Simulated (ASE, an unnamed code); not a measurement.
## A ladder of settings on coherent Mg-rich inclusion in Li2O (96 atoms)

Aim: see how far forces, energy and pressure of coherent Mg-rich inclusion in Li2O (96 atoms) move when the settings change, and what each change costs. A setting counts as converged where the r.m.s. difference of forces stays under 1 % of the r.m.s. force.

Calculated with the unnamed code; Kohn-Sham DFT, PBE, PAW (set soft_2), plane waves.

This is a report of a sequence of runs, with most program output left out.

## Step 1: Starting point

The cell holds 96 atoms: 32 O, 56 Li and 8 Mg. Its edges and angles: a = 9.220 Å, b = 9.220 Å, c = 9.220 Å, α = 90.0°, β = 90.0°, γ = 90.0°. It derives from Li2O (fluorite-type) and Mg2O, repeated 2×2×2. Antifluorite-type Li2O (a = 4.61 Å), 2 x 2 x 2 conventional cells, Li replaced by Mg within 3.22 Å of the centre; not relaxed, displaced by a Gaussian of 0.02 Å. Nearest the centre at fractional (0.515, 0.517, 0.522): O85 at 0.31 Å, Mg86 at 1.69 Å, Mg42 at 1.86 Å, Mg69 at 1.90 Å, Mg84 at 1.98 Å, Mg23 at 2.05 Å, Mg32 at 2.13 Å, Mg53 at 2.15 Å.

## Step 2: Plane-wave single point

This run is the reference for what follows, at a cutoff of 420 eV.

The input, input.yaml:

```yaml
crystal:
  lattice:
    - [9.22, 0.0, 0.0]
    - [0.0, 9.22, 0.0]
    - [0.0, 0.0, 9.22]
  atoms:
    - { symbol: O, position: [0.00245, 0.00192, 0.99814] }
    - { symbol: Li, position: [0.12279, 0.1276, 0.12028] }
    - { symbol: Mg, position: [0.37513, 0.37258, 0.37913] }
    - { symbol: O, position: [0.00398, 0.25027, 0.25266] }
    - { symbol: Li, position: [0.12463, 0.37706, 0.37528] }
    - { symbol: Li, position: [0.37562, 0.12573, 0.12306] }
    - { symbol: O, position: [0.24865, 0.00201, 0.24966] }
    - { symbol: Li, position: [0.37776, 0.12744, 0.37536] }
    - { symbol: Li, position: [0.12838, 0.37878, 0.12462] }
    - { symbol: O, position: [0.25076, 0.24697, 0.00125] }
    - { symbol: Li, position: [0.37365, 0.37917, 0.11773] }
    - { symbol: Li, position: [0.12827, 0.13083, 0.37431] }
    - { symbol: O, position: [0.9993, 0.99445, 0.50053] }
    - { symbol: Li, position: [0.12799, 0.12573, 0.62455] }
    - { symbol: Li, position: [0.37748, 0.37284, 0.87015] }
    - { symbol: O, position: [0.00017, 0.25105, 0.74988] }
    - { symbol: Li, position: [0.12526, 0.37155, 0.87556] }
    - { symbol: Li, position: [0.37009, 0.1237, 0.62196] }
    - { symbol: O, position: [0.25061, 0.00185, 0.75072] }
    - { symbol: Li, position: [0.37373, 0.12015, 0.87195] }
    - { symbol: Li, position: [0.12269, 0.37807, 0.62314] }
    - { symbol: O, position: [0.25194, 0.24922, 0.50049] }
    - { symbol: Mg, position: [0.3772, 0.37705, 0.62769] }
    - { symbol: Li, position: [0.12236, 0.12769, 0.87289] }
    - { symbol: O, position: [0.9998, 0.49882, 0.00048] }
    - { symbol: Li, position: [0.12281, 0.62414, 0.12282] }
    - { symbol: Li, position: [0.37357, 0.87606, 0.37461] }
    - { symbol: O, position: [0.99726, 0.74934, 0.25019] }
    - { symbol: Li, position: [0.12576, 0.87805, 0.37275] }
    - { symbol: Li, position: [0.3694, 0.62393, 0.12318] }
    - { symbol: O, position: [0.25097, 0.49684, 0.25671] }
    - { symbol: Mg, position: [0.37394, 0.62826, 0.37595] }
    - { symbol: Li, position: [0.12579, 0.87433, 0.12231] }
    - { symbol: O, position: [0.25242, 0.75193, 0.99882] }
    - { symbol: Li, position: [0.37536, 0.8748, 0.12449] }
    - { symbol: Li, position: [0.12537, 0.62517, 0.37393] }
    - { symbol: O, position: [0.99882, 0.50541, 0.49826] }
    - { symbol: Li, position: [0.12038, 0.62514, 0.62689] }
    - { symbol: Li, position: [0.37608, 0.8753, 0.87316] }
    - { symbol: O, position: [0.00086, 0.74966, 0.74986] }
    - { symbol: Li, position: [0.12516, 0.87735, 0.87457] }
    - { symbol: Mg, position: [0.37641, 0.62451, 0.62189] }
    - { symbol: O, position: [0.24663, 0.49853, 0.74997] }
    - { symbol: Li, position: [0.37446, 0.62451, 0.87722] }
    - { symbol: Li, position: [0.12465, 0.87526, 0.6281] }
    - { symbol: O, position: [0.25349, 0.75324, 0.5015] }
    - { symbol: Li, position: [0.37812, 0.87634, 0.62349] }
    - { symbol: Li, position: [0.12207, 0.62978, 0.87637] }
    - { symbol: O, position: [0.49652, 0.99757, 0.99829] }
    - { symbol: Li, position: [0.62186, 0.12492, 0.129] }
    - { symbol: Li, position: [0.87025, 0.37702, 0.37256] }
    - { symbol: O, position: [0.50083, 0.24895, 0.2445] }
    - { symbol: Mg, position: [0.62317, 0.37177, 0.37461] }
    - { symbol: Li, position: [0.87549, 0.12397, 0.12169] }
    - { symbol: O, position: [0.74692, 0.99885, 0.25021] }
    - { symbol: Li, position: [0.87382, 0.12816, 0.375] }
    - { symbol: Li, position: [0.62505, 0.37512, 0.12432] }
    - { symbol: O, position: [0.74857, 0.24968, 0.99439] }
    - { symbol: Li, position: [0.87622, 0.37706, 0.12414] }
    - { symbol: Li, position: [0.62301, 0.12714, 0.37604] }
    - { symbol: O, position: [0.50098, 0.0028, 0.5028] }
    - { symbol: Li, position: [0.6256, 0.12234, 0.62577] }
    - { symbol: Li, position: [0.87404, 0.37639, 0.87335] }
    - { symbol: O, position: [0.49997, 0.24748, 0.7512] }
    - { symbol: Li, position: [0.62212, 0.37329, 0.87758] }
    - { symbol: Li, position: [0.87496, 0.12564, 0.62334] }
    - { symbol: O, position: [0.75121, 0.00036, 0.74828] }
    - { symbol: Li, position: [0.87459, 0.12573, 0.87649] }
    - { symbol: Mg, position: [0.62264, 0.37646, 0.62771] }
    - { symbol: O, position: [0.75017, 0.25058, 0.50235] }
    - { symbol: Li, position: [0.87523, 0.37516, 0.62698] }
    - { symbol: Li, position: [0.62462, 0.12642, 0.87448] }
    - { symbol: O, position: [0.5011, 0.4981, 0.00155] }
    - { symbol: Li, position: [0.62412, 0.62295, 0.1266] }
    - { symbol: Li, position: [0.87433, 0.87745, 0.3715] }
    - { symbol: O, position: [0.50216, 0.75009, 0.24914] }
    - { symbol: Li, position: [0.62223, 0.87526, 0.37756] }
    - { symbol: Li, position: [0.87757, 0.6208, 0.12488] }
    [... 12 atom lines left out ...]
    - { symbol: O, position: [0.75072, 0.50238, 0.74852] }
    - { symbol: Li, position: [0.8766, 0.62348, 0.87956] }
    - { symbol: Li, position: [0.62143, 0.87022, 0.62714] }
    - { symbol: O, position: [0.75053, 0.75157, 0.49964] }
    - { symbol: Li, position: [0.87411, 0.87844, 0.62374] }
    - { symbol: Li, position: [0.62361, 0.62112, 0.87817] }
kpoints:
  mp_grid: { grid: [2, 2, 2] }
hamiltonian:
  xc: pbe
scf:
  occupations: { method: fermi_dirac, width: 0.025 }
output:
  forces: true
  stress: true
  populations: true
  dos:
    method: { smearing: { sigma: 0.15 } }
    de: 0.1
    projected:
      site_lists:
        Li: [Li]
        Mg: [Mg]
        O: [O]
        inclusion: [2, 22, 31, 41, 52, 68, 83, 85]
  eigenvalues: true
  write_density: true
  write_potential: true
  volumetric_format: npy
  elf: true
```

The run is started by

```
$ dft run input.yaml --threads 4 --pin off --max-ram 8192MiB --backend cpu --events-out ev --progress --plain --runs-dir out
```

Elapsed: 85 s, on 4 threads of Arm Neoverse V2, shared host; peak memory 5.2 GiB; 5.6 min of CPU time.

The run gave:

| Quantity | Value |
| --- | --- |
| free energy | -45078.9855 eV |
| free energy per atom | -469.5728 eV/atom |
| SCF cycles | 15 |
| pressure | 13.35 GPa |
| r.m.s. force component | 0.6053 eV/Å |
| longest force | 3.276 eV/Å |
| Fermi energy | 9.109 eV |
| levels partly filled by over 2 per cent | 11 |
| spilling of the projection | 0.01974 |

The r.m.s. force component of 0.61 eV/Å and the pressure of 13 GPa set the scale for the differences below.

## Step 3: Support functions low

With localised support functions most steps grow linearly with size, though the diagonalisation grows faster unless the density matrix is cut; this run measures error and cost at this size. The level low gives here a grid of 54×54×54 points and a radius of 3.24 Å.

This step: Kohn-Sham DFT, PBE, PAW (set soft_2), localised support functions (low) (unnamed code).

input.yaml, the sections that differ from step 2:

```yaml
scf:
  occupations: { method: fermi_dirac, width: 0.025 }
  eigensolver: { kind: { support_functions: { accuracy: low } } }
  max_iter: 150
output:
  forces: true
  stress: true
# crystal, kpoints, hamiltonian: as in step 2
```

Elapsed: 2 min, on 4 threads; peak memory 2.5 GiB.

The program notes that the band table was not solved further than the SCF left it and it switched symmetry off.

Keys that differ from the reference: support_functions.accuracy = "low" and scf.max_iter = 150.

Forces differ from the reference by 0.22 meV/Å r.m.s., 0.036 % of their size, well within a tolerance of 1 %; the energy by -2.6 meV/atom and the pressure by -0.029 GPa. It took 2 min and 14 cycles; the reference's time can't be set against it, since the two runs asked for unlike analyses.

## Step 4: Cutoff 200 eV

A lower cutoff means fewer plane waves; the question is what that does to the forces. It goes from 420 to 200 eV.

This step: Kohn-Sham DFT, PBE, PAW (set soft_2), plane waves (unnamed code).

input.yaml, the sections that differ from step 3:

```yaml
scf:
  occupations: { method: fermi_dirac, width: 0.025 }
output:
  forces: true
  stress: true
  populations: true
  dos:
    method: { smearing: { sigma: 0.08 } }
    de: 0.1
    projected:
      site_lists:
        Li: [Li]
        Mg: [Mg]
        O: [O]
        inclusion: [2, 22, 31, 41, 52, 68, 83, 85]
  eigenvalues: true
basis:
  ecutwfc: "200 eV"
# crystal, kpoints, hamiltonian: as in step 3
```

The job ended after 32 s (4 threads; peak memory 2.3 GiB; 2.1 min of CPU time).

The program notes that the cutoff lies under the one recommended for these potentials.

Forces differ from the reference by 77 meV/Å r.m.s., 13 % of their size, far over a tolerance of 1 %; the energy by +2351 meV/atom and the pressure by -7.0 GPa. The setting is coarser than the default on purpose.

## Step 5: Functional BLYP

BLYP pairs Becke exchange with LYP correlation, a common choice for molecules and liquids; it tends to underbind solids.

This step: Kohn-Sham DFT, BLYP, PAW (set soft_2), plane waves (unnamed code).

Changes to input.yaml since step 4:

```diff
@@ -10,3 +10,3 @@
 hamiltonian:
-  xc: pbe
+  xc: blyp
 scf:
@@ -18,3 +18,3 @@
   dos:
-    method: { smearing: { sigma: 0.08 } }
+    method: { smearing: { sigma: 0.15 } }
     de: 0.1
@@ -27,3 +27 @@
   eigenvalues: true
-basis:
-  ecutwfc: "200 eV"
```

Wall time 83 s (4 threads); peak memory 5.3 GiB.

Forces differ from the reference by 51 meV/Å r.m.s., 8.5 % of their size; the pressure by +0.99 GPa.

## Step 6: K-mesh 3×3×3

A denser mesh tests the sampling of the Brillouin zone.

This step: Kohn-Sham DFT, PBE, PAW (set soft_2), plane waves (unnamed code).

Changes to input.yaml since step 5:

```diff
@@ -8,5 +8,5 @@
 kpoints:
-  mp_grid: { grid: [2, 2, 2] }
+  mp_grid: { grid: [3, 3, 3] }
 hamiltonian:
-  xc: blyp
+  xc: pbe
 scf:
@@ -18,3 +18,3 @@
   dos:
-    method: { smearing: { sigma: 0.15 } }
+    method: { smearing: { sigma: 0.1 } }
     de: 0.1
```

Wall time 4.4 min (4 threads); peak memory 5.8 GiB.

Forces differ from the reference by 50 meV/Å r.m.s., 8.3 % of their size, far over a tolerance of 1 %; the energy by -0.69 meV/atom and the pressure by -0.20 GPa. It took 4.4 min and 13 cycles; the reference's time can't be set against it, since the two runs asked for unlike analyses. This is the tighter run, so the reference isn't converged in this setting (nor is this run shown to be).

## Step 7: Γ point alone

Γ alone is the cheapest sampling; it is sound only if the cell is large enough.

Changes to input.yaml since step 6:

```diff
@@ -8,3 +8,3 @@
 kpoints:
-  mp_grid: { grid: [3, 3, 3] }
+  mp_grid: { grid: [1, 1, 1] }
 hamiltonian:
@@ -18,3 +18,3 @@
   dos:
-    method: { smearing: { sigma: 0.1 } }
+    method: { smearing: { sigma: 0.15 } }
     de: 0.1
```

Wall time 8.5 s (4 threads); peak memory 1.1 GiB.

Forces differ from the reference by 266 meV/Å r.m.s., 44 % of their size, far over a tolerance of 1 %; the energy by -26 meV/atom and the pressure by -1.2 GPa. The setting is coarser than the default on purpose.

## Step 8: Accuracy high

The program's preset is set to high. The cutoff stays at 420 eV, so this doesn't test the plane-wave basis.

input.yaml, the sections that differ from step 7:

```yaml
kpoints:
  mp_grid: { grid: [2, 2, 2] }
output:
  forces: true
  stress: true
  populations: intrinsic
  dos:
    method: { smearing: { sigma: 0.08 } }
    de: 0.1
    projected:
      site_lists:
        Li: [Li]
        Mg: [Mg]
        O: [O]
        inclusion: [2, 22, 31, 41, 52, 68, 83, 85]
  eigenvalues: true
accuracy: high
# crystal, hamiltonian, scf: as in step 7
```

Elapsed: 91 s, on 4 threads; peak memory 5.3 GiB; 6 min of CPU time.

Forces differ from the reference by 0.021 meV/Å r.m.s., 0.0035 % of their size, well within a tolerance of 1 %.

## Step 9: Changed: magnetization.spin_polarized = true and starting moments = "other"

Changed here: magnetization.spin_polarized = true and starting moments = "other".

The input, input.yaml:

```yaml
crystal:
  lattice:
    - [9.22, 0.0, 0.0]
    - [0.0, 9.22, 0.0]
    - [0.0, 0.0, 9.22]
  atoms:
    - { symbol: O, position: [0.00245, 0.00192, 0.99814], spin: 0.2 }
    - { symbol: Li, position: [0.12279, 0.1276, 0.12028], spin: 0.2 }
    - { symbol: Mg, position: [0.37513, 0.37258, 0.37913], spin: 0.2 }
    - { symbol: O, position: [0.00398, 0.25027, 0.25266], spin: 0.2 }
    [... 86 atom lines left out ...]
    - { symbol: O, position: [0.75072, 0.50238, 0.74852], spin: 0.2 }
    - { symbol: Li, position: [0.8766, 0.62348, 0.87956], spin: 0.2 }
    - { symbol: Li, position: [0.62143, 0.87022, 0.62714], spin: 0.2 }
    - { symbol: O, position: [0.75053, 0.75157, 0.49964], spin: 0.2 }
    - { symbol: Li, position: [0.87411, 0.87844, 0.62374], spin: 0.2 }
    - { symbol: Li, position: [0.62361, 0.62112, 0.87817], spin: 0.2 }
kpoints:
  mp_grid: { grid: [2, 2, 2] }
hamiltonian:
  xc: pbe
scf:
  occupations: { method: fermi_dirac, width: 0.025 }
output:
  forces: true
  stress: true
  populations: true
  dos:
    method: { smearing: { sigma: 0.15 } }
    de: 0.1
    projected:
      site_lists:
        Li: [Li]
        Mg: [Mg]
        O: [O]
        inclusion: [2, 22, 31, 41, 52, 68, 83, 85]
  eigenvalues: true
magnetization:
  spin_polarized: true
```

Wall time 4.3 min (4 threads); peak memory 6.3 GiB.

The program notes that starting moments were not kept.

Forces differ from the reference by 66 meV/Å r.m.s., 11 % of their size; the energy by -1.8 meV/atom and the pressure by +0.096 GPa. It took 4.3 min and 28 cycles; the reference's time can't be set against it, since the two runs asked for unlike analyses.

## Step 10: The ladder side by side

Differences are against the plane-wave reference (Kohn-Sham DFT, PBE, PAW (set soft_2), plane waves), whose r.m.s. force component is 0.605 eV/Å. Energies are set beside the reference only for runs with its functional, potentials and electron count. The program adds a Pulay correction for the finite basis to its stress, so pressure follows the cutoff otherwise than in a code without one. Times are for 4 threads of Arm Neoverse V2, shared host. The reference's time includes the DOS, ELF and grids, which some other runs skip.

```csv
run,"Δ force, r.m.s. (meV/Å)",share of r.m.s. force (%),Δ energy (meV/atom),Δ pressure (GPa),cycles,time,host memory (GiB)
reference,-,-,-,-,15,85 s,5.2
support functions low,0.219,0.0362,-2.62,-0.0289,14,2 min,2.5
cutoff 200 eV,77.3,12.8,2351,-7.02,14,32 s,2.3
functional BLYP,51.3,8.48,-,0.992,15,83 s,5.3
k-mesh 3×3×3,50.1,8.28,-0.692,-0.201,13,4.4 min,5.8
Γ point alone,266,44.0,-26.4,-1.21,10,8.5 s,1.1
accuracy high,0.021,0.0035,0,-1.0e-4,19,91 s,5.3
magnetization.spin_polarized = true and starting moments = "other",66.0,10.9,-1.79,0.0959,28,4.3 min,6.3
```

(Part 1 of 2 ends here.)

[Logs are printed without paths, hosts, clocks, repeated set-up lines and the standing remarks that a program may print on its own settings, such as how far it seeks lower states.]

[Hosts, paths, dates, database ids (printed as entryN), source tags and the programs' standing remarks are cut or masked in the printed files.]
